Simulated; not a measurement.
# Ga2S3 (alpha (ferroelectric) quintuple layer): a band-gap study from PBE to G0W0 at the band limit, part 2 of 2

The study climbs from cheap functionals to G0W0 on Ga2S3 (alpha (ferroelectric) quintuple layer) and then asks what each convergence step is worth.

Density functionals, hybrids, G0W0, plane waves, PAW. Known limits of the many-body steps: not at the basis limit; coarse mesh for a sheet; no spin-orbit coupling.

So far. Step 5 (HSE06): The gap stands +0.95 eV against PBE. Step 6 (PBE0): The gap stands +1.63 eV against PBE.

In doubt: masses and optical values from hybrid runs of this build are listed as unsure (step 12), which bears on the screening that GW takes from such a start.

### Step 7. G0W0, 6×6×1 mesh, 79 empty bands, screening to 19.5 eV, PAW set soft_1 files

Now the one-shot GW correction: screening in the RPA, then the self-energy of the levels asked for. This step takes PAW set soft_1 files.

This step: G0W0 on PBE, plane waves, PAW; PAW set soft_1.

The input, input.yaml:

```yaml
crystal:
  lattice:
    - [3.6458057, 0.0, 0.0]
    - [-1.82290285, 3.1573603534, 0.0]
    - [0.0, 0.0, 35.1]
  atoms:
    - { symbol: S, position: [0.0, 0.0, 0.5847783428] }
    - { symbol: Ga, position: [0.3333333333, 0.6666666667, 0.5548184617] }
    - { symbol: S, position: [0.3333333333, 0.6666666667, 0.4916661319] }
    - { symbol: Ga, position: [0.6666666667, 0.3333333333, 0.4476090537] }
    - { symbol: S, position: [0.0, 0.0, 0.4152216572] }
  periodic: [true, true, false]
kpoints:
  mp_grid: { grid: [6, 6, 1] }
hamiltonian:
  xc: pbe
  pseudopotentials: { kind: paw, paw: { folder: soft_1 } }
scf:
  occupations: { method: fixed }
gw:
  n_empty_bands: 79
  ecut_chi: 19.5
  qp_bands: [v2, c2]
  qp_kpoints: band_edges
  screening: { model: contour_deformation }
```

Command:

```
dft run input.yaml --threads 4 --pin off --max-ram 17510MiB --backend cpu --events-out ev --progress --plain --runs-dir out
```

Numbers of over 12 decimals in the logs are rounded to 6 here.

The program printed:

```text
[...]
Crystal: 5 atoms, lattice volume = 404.040 Å³
Basis set: ecut = 420 eV, 7797 PW (Γ)
Bands: 27, of which v1, the nominal top of the filled ones, is band 22 counted from 1 (21 counted from 0)
Symmetry: 6 space group operations
[...]
k-points: 7 of 36 (time reversal used)
[...]
1    24     -2.7255    -9.9722    -3.1293   -14.5237  0.7801    -1.2387    -1.3034  root
[...]
6    21     -7.9701   -18.1620     2.7329   -15.1752  0.7369    -8.2262    -8.2241  root
     6    22     -6.4650   -17.9201     2.7543   -14.9534  0.7466    -6.6785    -6.6773  root
     6    23     -3.5366    -8.9272    -2.8891   -13.0043  0.7858    -2.3150    -2.3486  root
     6    24     -2.8323   -10.2003    -3.2363   -14.9613  0.7766    -1.2221    -1.3076  root
[key lines of the parts left out:]
SCF converged after 11 iterations
Free energy (F): -10275.242010 eV
Fermi energy:    -6.120511 eV
```

It took 27 s on 4 threads of Arm Neoverse V2, shared host; peak memory 1 GiB; 100 s of CPU time.

This step gave:

```
bands summed                                 : 101
plane waves in the screening matrix          : 103
G0W0 gap on the mesh                         : 3.043 eV
k of the valence top                         : 0, 0.1667, 0
k of the conduction bottom                   : 0, 0, 0
starting gap on the mesh                     : 1.646 eV
least direct G0W0 gap on the computed points : 3.275 eV
```

The gap on the mesh goes from 1.65 eV to 3.04 eV, a correction of +1.40 eV. Between the two edge states, bare exchange in place of the xc potential would open the gap by 6.71 eV, and correlation takes back 5.32 eV.

### Step 8. G0W0, 6×6×1 mesh, 223 empty bands, screening to 39 eV, PAW set soft_1 files

Another rung: the empty bands reach about as high as the screening cutoff, so the two stay in balance.

input.yaml: that of step 7 with these lines changed.

```diff
@@ -20,4 +20,4 @@
 gw:
-  n_empty_bands: 79
-  ecut_chi: 19.5
+  n_empty_bands: 223
+  ecut_chi: 39.0
   qp_bands: [v2, c2]
```

The program printed:

```text
[...]
Crystal: 5 atoms, lattice volume = 404.040 Å³
Basis set: ecut = 420 eV, 7797 PW (Γ)
Bands: 27, of which v1, the nominal top of the filled ones, is band 22 counted from 1 (21 counted from 0)
Symmetry: 6 space group operations
[...]
k-points: 7 of 36 (time reversal used)
[...]
1    24     -2.7255    -9.9722    -3.4453   -14.5237  0.7686    -1.5859    -1.6193  root
[...]
6    21     -7.9701   -18.1620     2.5603   -15.1752  0.7272    -8.4029    -8.3967  root
     6    22     -6.4650   -17.9201     2.5664   -14.9534  0.7345    -6.8694    -6.8652  root
     6    23     -3.5366    -8.9272    -3.1664   -13.0043  0.7757    -2.6083    -2.6259  root
     6    24     -2.8323   -10.2003    -3.5323   -14.9613  0.7648    -1.5579    -1.6036  root
[key lines of the parts left out:]
SCF converged after 11 iterations
Free energy (F): -10275.242010 eV
Fermi energy:    -6.120511 eV
```

The job ended after 79 s (4 threads; peak memory 2.3 GiB; 5.1 min of CPU time).

Numbers from this step:

* bands summed: 245
* plane waves in the screening matrix: 197
* G0W0 gap on the mesh: 2.977 eV
* k of the valence top: 0, 0.1667, 0
* k of the conduction bottom: 0, 0, 0
* starting gap on the mesh: 1.646 eV
* least direct G0W0 gap on the computed points: 3.207 eV

Against the run with 6×6×1 mesh, 79 empty bands, screening to 19.5 eV, PAW set soft_1 files, the gap moves by −0.07 eV.

### Step 9. G0W0, 6×6×1 mesh, 480 empty bands, screening to 65 eV, PAW set soft_1 files

input.yaml: that of step 8 with these lines changed.

```diff
@@ -19,5 +19,6 @@
   occupations: { method: fixed }
+  convergence: { dr2_threshold: 1.0e-10 }
 gw:
-  n_empty_bands: 223
-  ecut_chi: 39.0
+  n_empty_bands: 480
+  ecut_chi: 65.0
   qp_bands: [v2, c2]
```

The program printed:

```text
[...]
Crystal: 5 atoms, lattice volume = 404.040 Å³
Basis set: ecut = 420 eV, 7797 PW (Γ)
Bands: 27, of which v1, the nominal top of the filled ones, is band 22 counted from 1 (21 counted from 0)
Symmetry: 6 space group operations
[...]
k-points: 7 of 36 (time reversal used)
[...]
1    24     -2.7255    -9.9722    -3.6864   -14.5237  0.7643    -1.8420    -1.8604  root
[...]
6    21     -7.9701   -18.1620     2.3729   -15.1752  0.7232    -8.5979    -8.5840  root
     6    22     -6.4649   -17.9200     2.3550   -14.9534  0.7289    -7.0867    -7.0765  root
     6    23     -3.5365    -8.9273    -3.3718   -13.0043  0.7727    -2.8217    -2.8313  root
     6    24     -2.8323   -10.2003    -3.7727   -14.9613  0.7602    -1.8177    -1.8439  root
[key lines of the parts left out:]
SCF converged after 14 iterations
Free energy (F): -10275.242010 eV
Fermi energy:    -6.120447 eV
```

Wall time 5.7 min (4 threads); peak memory 5.1 GiB.

This step gave:

```
bands summed                                 : 502
plane waves in the screening matrix          : 521
G0W0 gap on the mesh                         : 3.015 eV
k of the valence top                         : 0, 0.1667, 0
k of the conduction bottom                   : 0, 0, 0
starting gap on the mesh                     : 1.646 eV
least direct G0W0 gap on the computed points : 3.237 eV
```

Against the run with 6×6×1 mesh, 223 empty bands, screening to 39 eV, PAW set soft_1 files, the gap moves by +0.04 eV.

### Step 10. G0W0, 6×6×1 mesh, 883 empty bands, screening to 97.5 eV, PAW set soft_1 files

input.yaml: that of step 9 with these lines changed.

```diff
@@ -19,6 +19,5 @@
   occupations: { method: fixed }
-  convergence: { dr2_threshold: 1.0e-10 }
 gw:
-  n_empty_bands: 480
-  ecut_chi: 65.0
+  n_empty_bands: 883
+  ecut_chi: 97.5
   qp_bands: [v2, c2]
```

The program printed:

```text
[...]
Crystal: 5 atoms, lattice volume = 404.040 Å³
Basis set: ecut = 420 eV, 7797 PW (Γ)
Bands: 27, of which v1, the nominal top of the filled ones, is band 22 counted from 1 (21 counted from 0)
Symmetry: 6 space group operations
[...]
k-points: 7 of 36 (time reversal used)
[...]
SCF iter   1: F=—  HF=-10276.096191 eV  |F-HF|=—  |Δ(HF+E_count)|=         —  Δρ=2.50e-2  dr2=3.43e0  ethr=3.10e-3  ⟨swp⟩=7.6  Hψ=1009  notcnv=0  defer=21
[...]
SCF iter  11: F=-10275.242010 eV  HF=-10275.242010 eV  |F-HF|=1.47e-8  |Δ(HF+E_count)|=   3.15e-7  Δρ=2.53e-6  dr2=2.79e-8  ethr=2.27e-10  ⟨swp⟩=18.3  Hψ=1403  notcnv=0
SCF 1 converged in 11 iterations: F = -10275.242010 eV  dr2 = 2.79e-8
[...]
G₀W₀ screening: q 1/7
[... further progress lines ...]
SCF converged after 11 iterations
Free energy (F): -10275.242010 eV
[...]
Internal energy: -10275.242010 eV  (E = F + TS)
E sigma→0 (E₀):  -10275.242010 eV
Fermi energy:    -6.120511 eV
[...]
--- Band table (eV; the first three rows and the last of 7) ---
  k-point 0: bands = [... 18 lower, -6.4487, -6.4487, -6.3179, -6.3179, -4.4748, -3.2068, -1.6442 (-1.6443°), -1.1248, ... 1 higher]
  k-point 1: bands = [... 18 lower, -7.2609, -7.1447, -6.8270, -6.1205, -3.5699, -2.7255, -1.8005 (-1.8005°), -0.8298, ... 1 higher]
  k-point 2: bands = [... 18 lower, -7.9892, -7.8761, -6.9383, -6.2623, -3.9869, -3.4188, -2.3135, -0.6631, ... 1 higher]
  k-point 6: bands = [... 18 lower, -8.7532, -8.4567, -7.9701, -6.4650, -3.5366, -2.8323, -1.3624, -0.3733, ... 1 higher]
  ° read free of the cell's end (the report's vacuum.weakly_bound_levels)
[...]
0    21     -6.3179   -18.7194     1.9933   -15.9870  0.7389    -7.0701    -7.0570  root
     0    22     -6.3179   -18.7194     1.9933   -15.9870  0.7389    -7.0701    -7.0570  root
     0    23     -4.4748   -10.2274    -3.4325   -14.3196  0.7772    -3.8079    -3.8150  root
     0    24     -3.2068   -10.3623    -3.7109   -14.7603  0.7746    -2.5107    -2.5197  root
     1    21     -6.8270   -17.7457     2.1861   -14.7759  0.7274    -7.6295    -7.6107  root
     1    22     -6.1205   -18.6816     1.8965   -16.0609  0.7401    -6.8563    -6.8446  root
     1    23     -3.5699   -10.6201    -3.6748   -15.0360  0.7653    -2.8177    -2.8287  root
     1    24     -2.7255    -9.9722    -3.8604   -14.5237  0.7625    -2.0232    -2.0344  root
     2    21     -6.9383   -17.7063     2.2463   -14.6824  0.7196    -7.7365    -7.7159  root
     2    22     -6.2623   -18.6351     1.9633   -15.9284  0.7384    -7.0186    -7.0057  root
     2    23     -3.9869    -9.3981    -3.4741   -13.5017  0.7744    -3.3505    -3.3573  root
     2    24     -3.4188    -9.5156    -3.7388   -13.9384  0.7700    -2.7254    -2.7348  root
     3    21     -6.8996   -17.6843     2.2725   -14.6336  0.7173    -7.6986    -7.6778  root
     3    22     -6.3648   -18.6235     2.0081   -15.8614  0.7372    -7.1327    -7.1189  root
     3    23     -4.2795    -9.5272    -3.3309   -13.4410  0.7753    -3.6912    -3.6966  root
     3    24     -3.9079    -9.4641    -3.5933   -13.7381  0.7751    -3.2188    -3.2273  root
     5    21     -7.3245   -18.0289     2.1802   -15.0783  0.7242    -8.1153    -8.0949  root
     5    22     -6.5548   -17.8572     2.1548   -14.9243  0.7273    -7.3500    -7.3328  root
     5    23     -3.5431    -9.9608    -3.4777   -14.0629  0.7664    -2.9114    -2.9187  root
     5    24     -3.0692   -10.0811    -3.8213   -14.6703  0.7615    -2.2877    -2.3014  root
     6    21     -7.9701   -18.1620     2.2224   -15.1752  0.7206    -8.7574    -8.7346  root
     6    22     -6.4650   -17.9201     2.1869   -14.9534  0.7256    -7.2620    -7.2447  root
     6    23     -3.5366    -8.9272    -3.5117   -13.0043  0.7714    -2.9653    -2.9712  root
     6    24     -2.8323   -10.2003    -3.9496   -14.9613  0.7582    -2.0042    -2.0208  root
```

Run time: 21 min. Hardware: 4 threads; peak memory 12 GiB.

This step gave:

```yaml
bands_summed: 905
plane_waves_in_the_screening_matrix: 819
q_points_in_the_mesh: 36
g0w0_gap_on_the_mesh: 3.030 eV
k_of_the_valence_top: 0, 0.1667, 0
k_of_the_conduction_bottom: 0, 0, 0
starting_gap_on_the_mesh: 1.646 eV
z_at_the_valence_top: 0.7401
z_at_the_conduction_bottom: 0.7772
least_direct_g0w0_gap_on_the_computed_points: 3.242 eV
```

Against the run with 6×6×1 mesh, 480 empty bands, screening to 65 eV, PAW set soft_1 files, the gap moves by +0.014 eV.

Limits: finite bands, cutoff and mesh; coarse mesh for a sheet; no spin-orbit coupling. v1 is the top filled band, c1 the lowest empty one. Levels before and after the correction, in eV, zero at the valence-band top of each column:

```tsv
	conduction bottom	valence top
Kohn-Sham	1.65	0.00
G0W0	3.03	0.00
```

```tsv
	level	occupation	energy (eV)
Kohn-Sham	Γ v2-v1	2	-0.197
Kohn-Sham	Γ c1	0	1.646
Kohn-Sham	Γ c2	0	2.914
Kohn-Sham	(0 0.167 0) v2	2	-0.706
Kohn-Sham	(0 0.167 0) v1	2	0.000
Kohn-Sham	(0 0.167 0) c1	0	2.551
Kohn-Sham	(0 0.167 0) c2	0	3.395
G0W0	Γ v2-v1	2	-0.212
G0W0	Γ c1	0	3.030
G0W0	Γ c2	0	4.325
G0W0	(0 0.167 0) v2	2	-0.766
G0W0	(0 0.167 0) v1	2	0.000
G0W0	(0 0.167 0) c1	0	4.016
G0W0	(0 0.167 0) c2	0	4.810
```

How the two edges are built up, in eV (the quasiparticle level is the starting level plus Σx plus Σc less Vxc):

```tsv
run	edge	start	Σx	Σc	Vxc	Z	QP
101 bands	valence top	-6.12	-18.68	2.52	-16.06	0.76	-6.22
101 bands	conduction bottom	-4.47	-10.23	-2.79	-14.32	0.79	-3.17
245 bands	valence top	-6.12	-18.68	2.32	-16.06	0.75	-6.42
245 bands	conduction bottom	-4.47	-10.23	-3.06	-14.32	0.78	-3.45
502 bands	valence top	-6.12	-18.68	2.08	-16.06	0.74	-6.66
502 bands	conduction bottom	-4.47	-10.23	-3.26	-14.32	0.78	-3.64
905 bands	valence top	-6.12	-18.68	1.90	-16.06	0.74	-6.84
905 bands	conduction bottom	-4.47	-10.23	-3.43	-14.32	0.78	-3.81
```

### Step 11. G0W0@PBE, 3×3×1 mesh, 223 empty bands, screening to 39 eV, PAW set soft_1 files

Only the mesh changes. It samples the long-range screening, which converges on its own terms. Bands and cutoff differ from the step before, so it is read against an earlier run that matches them.

input.yaml: that of step 10 with these lines changed.

```diff
@@ -13,3 +13,3 @@
 kpoints:
-  mp_grid: { grid: [6, 6, 1] }
+  mp_grid: { grid: [3, 3, 1] }
 hamiltonian:
@@ -20,4 +20,4 @@
 gw:
-  n_empty_bands: 883
-  ecut_chi: 97.5
+  n_empty_bands: 223
+  ecut_chi: 39.0
   qp_bands: [v2, c2]
```

The program printed:

```text
[...]
Crystal: 5 atoms, lattice volume = 404.040 Å³
Basis set: ecut = 420 eV, 7797 PW (Γ)
Bands: 27, of which v1, the nominal top of the filled ones, is band 22 counted from 1 (21 counted from 0)
Symmetry: 6 space group operations
[...]
k-points: 3 of 9 (time reversal used)
[...]
1    23     -3.9311    -9.3091    -3.3857   -13.4808  0.7629    -3.1300    -3.1451  root
     1    24     -3.3613    -9.3486    -3.6745   -13.9134  0.7582    -2.4475    -2.4710  root
     2    21     -7.9020   -18.0104     2.6578   -15.1637  0.7040    -8.0881    -8.0909  root
     2    22     -6.4033   -17.8134     2.6792   -14.9366  0.7224    -6.6020    -6.6009  root
     2    23     -3.4864    -9.0000    -3.3223   -13.0060  0.7630    -2.7913    -2.8027  root
     2    24     -2.7597   -10.3432    -3.6156   -14.9361  0.7533    -1.7535    -1.7823  root
[key lines of the parts left out:]
SCF converged after 11 iterations
Free energy (F): -10274.795206 eV
Fermi energy:    -6.188319 eV
```

Wall time 23 s (4 threads); peak memory 1.7 GiB; 84 s of CPU time.

Numbers from this step:

```
bands summed                                 : 245
plane waves in the screening matrix          : 197
G0W0 gap on the mesh                         : 2.785 eV
k of the valence top                         : 0, 0.3333, 0
k of the conduction bottom                   : 0, 0, 0
starting gap on the mesh                     : 1.780 eV
least direct G0W0 gap on the computed points : 2.860 eV
```

Against the run with 6×6×1 mesh, 223 empty bands, screening to 39 eV, PAW set soft_1 files, the gap moves by −0.19 eV, while the start moved by +0.13 eV. A band edge is found at another k point on this mesh.

### Step 12. G0W0@HSE06, 6×6×1 mesh, 223 empty bands, screening to 39 eV, PAW set soft_1 files

One-shot GW remembers its start. Another functional's orbitals and levels show by how much.

This step: G0W0 on HSE06, plane waves, PAW; PAW set soft_1.

input.yaml: that of step 11 with these lines changed.

```diff
@@ -13,5 +13,5 @@
 kpoints:
-  mp_grid: { grid: [3, 3, 1] }
+  mp_grid: { grid: [6, 6, 1] }
 hamiltonian:
-  xc: pbe
+  xc: hse06
   pseudopotentials: { kind: paw, paw: { folder: soft_1 } }
```

The program printed:

```text
[...]
Crystal: 5 atoms, lattice volume = 404.040 Å³
Basis set: ecut = 420 eV, 7797 PW (Γ)
Bands: 27, of which v1, the nominal top of the filled ones, is band 22 counted from 1 (21 counted from 0)
Symmetry: 6 space group operations
[...]
k-points: 7 of 36 (time reversal used)
[...]
1    23     -3.2019   -10.0556    -3.1042   -14.1683  0.8087    -2.1800    -2.1933  root
     1    24     -2.2863    -9.2981    -3.2348   -13.4682  0.8067    -1.3383    -1.3509  root
[...]
6    21     -8.7005   -18.1166     2.2825   -15.7753  0.7729    -8.7593    -8.7592  root
     6    22     -7.1480   -17.9421     2.3177   -15.5841  0.7754    -7.1884    -7.1884  root
     6    23     -3.2565    -8.2974    -3.0155   -12.1182  0.8119    -2.4433    -2.4511  root
     6    24     -2.3958    -9.7269    -3.2613   -14.0442  0.8027    -1.3227    -1.3399  root
[key lines of the parts left out:]
Free energy (F): -10277.978494 eV
Fermi energy:    -6.760363 eV
```

The job ended after 5.5 min (4 threads; peak memory 5.6 GiB).

This step gave:

| Property | Result |
| --- | --- |
| bands summed | 245 |
| plane waves in the screening matrix | 197 |
| G0W0 gap on the mesh | 3.468 eV |
| k of the valence top | 0, 0.1667, 0 |
| k of the conduction bottom | 0, 0, 0 |
| starting gap on the mesh | 2.600 eV |
| least direct G0W0 gap on the computed points | 3.715 eV |

Against the run with 6×6×1 mesh, 223 empty bands, screening to 39 eV, PAW set soft_1 files on PBE, the gap moves by +0.49 eV, while the start moved by +0.95 eV.

### Step 13. G0W0@PBE, 9×9×1 mesh, 223 empty bands, screening to 39 eV, PAW set soft_1 files

This step: G0W0 on PBE, plane waves, PAW; PAW set soft_1.

input.yaml: that of step 12 with these lines changed.

```diff
@@ -13,5 +13,5 @@
 kpoints:
-  mp_grid: { grid: [6, 6, 1] }
+  mp_grid: { grid: [9, 9, 1] }
 hamiltonian:
-  xc: hse06
+  xc: pbe
   pseudopotentials: { kind: paw, paw: { folder: soft_1 } }
```

The program printed:

```text
[...]
Crystal: 5 atoms, lattice volume = 404.040 Å³
Basis set: ecut = 420 eV, 7797 PW (Γ)
Bands: 27, of which v1, the nominal top of the filled ones, is band 22 counted from 1 (21 counted from 0)
Symmetry: 6 space group operations
[...]
k-points: 12 of 81 (time reversal used)
[...]
1    24     -2.7657   -10.6727    -3.3363   -15.1665  0.7733    -1.5748    -1.6082  root
[...]
11    21     -7.9732   -18.1748     2.5497   -15.1759  0.7296    -8.4291    -8.4224  root
    11    22     -6.4679   -17.9276     2.5537   -14.9543  0.7365    -6.8920    -6.8876  root
    11    23     -3.5388    -8.9223    -3.1469   -13.0048  0.7782    -2.5859    -2.6032  root
    11    24     -2.8350   -10.1866    -3.5194   -14.9621  0.7668    -1.5328    -1.5789  root
[key lines of the parts left out:]
SCF converged after 11 iterations
Free energy (F): -10275.249717 eV
Fermi energy:    -6.142354 eV
```

Wall time 4.2 min (4 threads); peak memory 2.3 GiB.

Numbers from this step:

- bands summed: 245
- plane waves in the screening matrix: 197
- G0W0 gap on the mesh: 3.025 eV
- k of the valence top: 0, 0.1111, 0
- k of the conduction bottom: 0, 0, 0
- starting gap on the mesh: 1.665 eV
- least direct G0W0 gap on the computed points: 3.240 eV

Against the run with 3×3×1 mesh, 223 empty bands, screening to 39 eV, PAW set soft_1 files, the gap moves by +0.24 eV, while the start moved by −0.11 eV. A band edge is found at another k point on this mesh.

### Step 14. The ladder

Times are wall times on 4 threads of Arm Neoverse V2, shared host, good to a factor of about two. G0W0 rows are gaps on the mesh, lowered by the amount that the mesh misses the start's edges, a rough step that assumes the same correction there.

```tsv
level	gap (eV)	least direct gap (eV)	time
PBE	1.65	1.84	7 s
PBE+SOC	1.65	1.81	62 s
r2SCAN	2.11	2.32	12 s
HSE06	2.60	2.82	1.8 min
PBE0	3.28	3.50	1.7 min
G0W0@PBE (79 empty bands)	3.04	-	27 s
G0W0@PBE (223 empty bands)	2.98	-	79 s
G0W0@PBE (480 empty bands)	3.02	-	5.7 min
G0W0@PBE (883 empty bands)	3.03	-	21 min
G0W0@PBE (223 empty bands, 3×3×1)	2.65	-	23 s
G0W0@HSE06 (223 empty bands)	3.47	-	5.5 min
G0W0@PBE (223 empty bands, 9×9×1)	3.01	-	4.2 min
```

### Step 15. Adding up the best estimate

```tsv
term	eV	running total (eV)
G0W0 on the mesh, top rung	3.030	3.030
to the limit, by a line in one over the bands through the two top rungs	+0.018	3.047
spin-orbit change, from PBE (not told from zero)	+0.000	3.047
```

Changes that are not added in, each against a run with equal bands and cutoff:

```tsv
change	eV
start HSE06	+0.49
```

### Step 16. Summary of results

| Quantity | Value |
| --- | --- |
| PBE gap | 1.65 eV, indirect |
| HSE06 | 2.60 eV |
| PBE0 | 3.28 eV |
| G0W0, top rung on the mesh | 3.03 eV |
| best estimate, G0W0@PBE with spin-orbit change | 3.05 eV |
| GW settings of the top rung | 6×6×1 mesh, 883 empty bands, screening to 97.5 eV, PAW set soft_1 files |
| known limits | one-shot GW, static lattice; coarse mesh for a sheet |

**Reading.** The best estimate for G0W0@PBE is 3.05 eV, indirect by PBE, against 1.65 eV at the start. The pair of rungs below gives a limit +0.005 eV away. Of the changes left open the largest, +0.49 eV, comes from starting at HSE06. Among the functionals PBE0 comes nearest: +0.23 eV from the estimate. All runs took 44 min, 89 % of it in G0W0. The mesh in the plane is coarse for a sheet; gap and any exciton binding can still move on denser ones.

[Paths, hosts, dates, memory and timing lines, banners, echoed tables and standing remarks are left out of the program output.]

[Logs are printed without paths, hosts, clocks, repeated set-up lines and the standing remarks that a program may print on its own settings, such as how far it seeks lower states.]

[Runs of the session that timed out or met a known fault of the program may be left out.]

[Cells called generated may have been cut or substituted from an entry of the Crystallography Open Database or the Materials Project.]

[Hosts, paths, dates, database ids (printed as entryN), source tags and the programs' standing remarks are cut or masked in the printed files.]
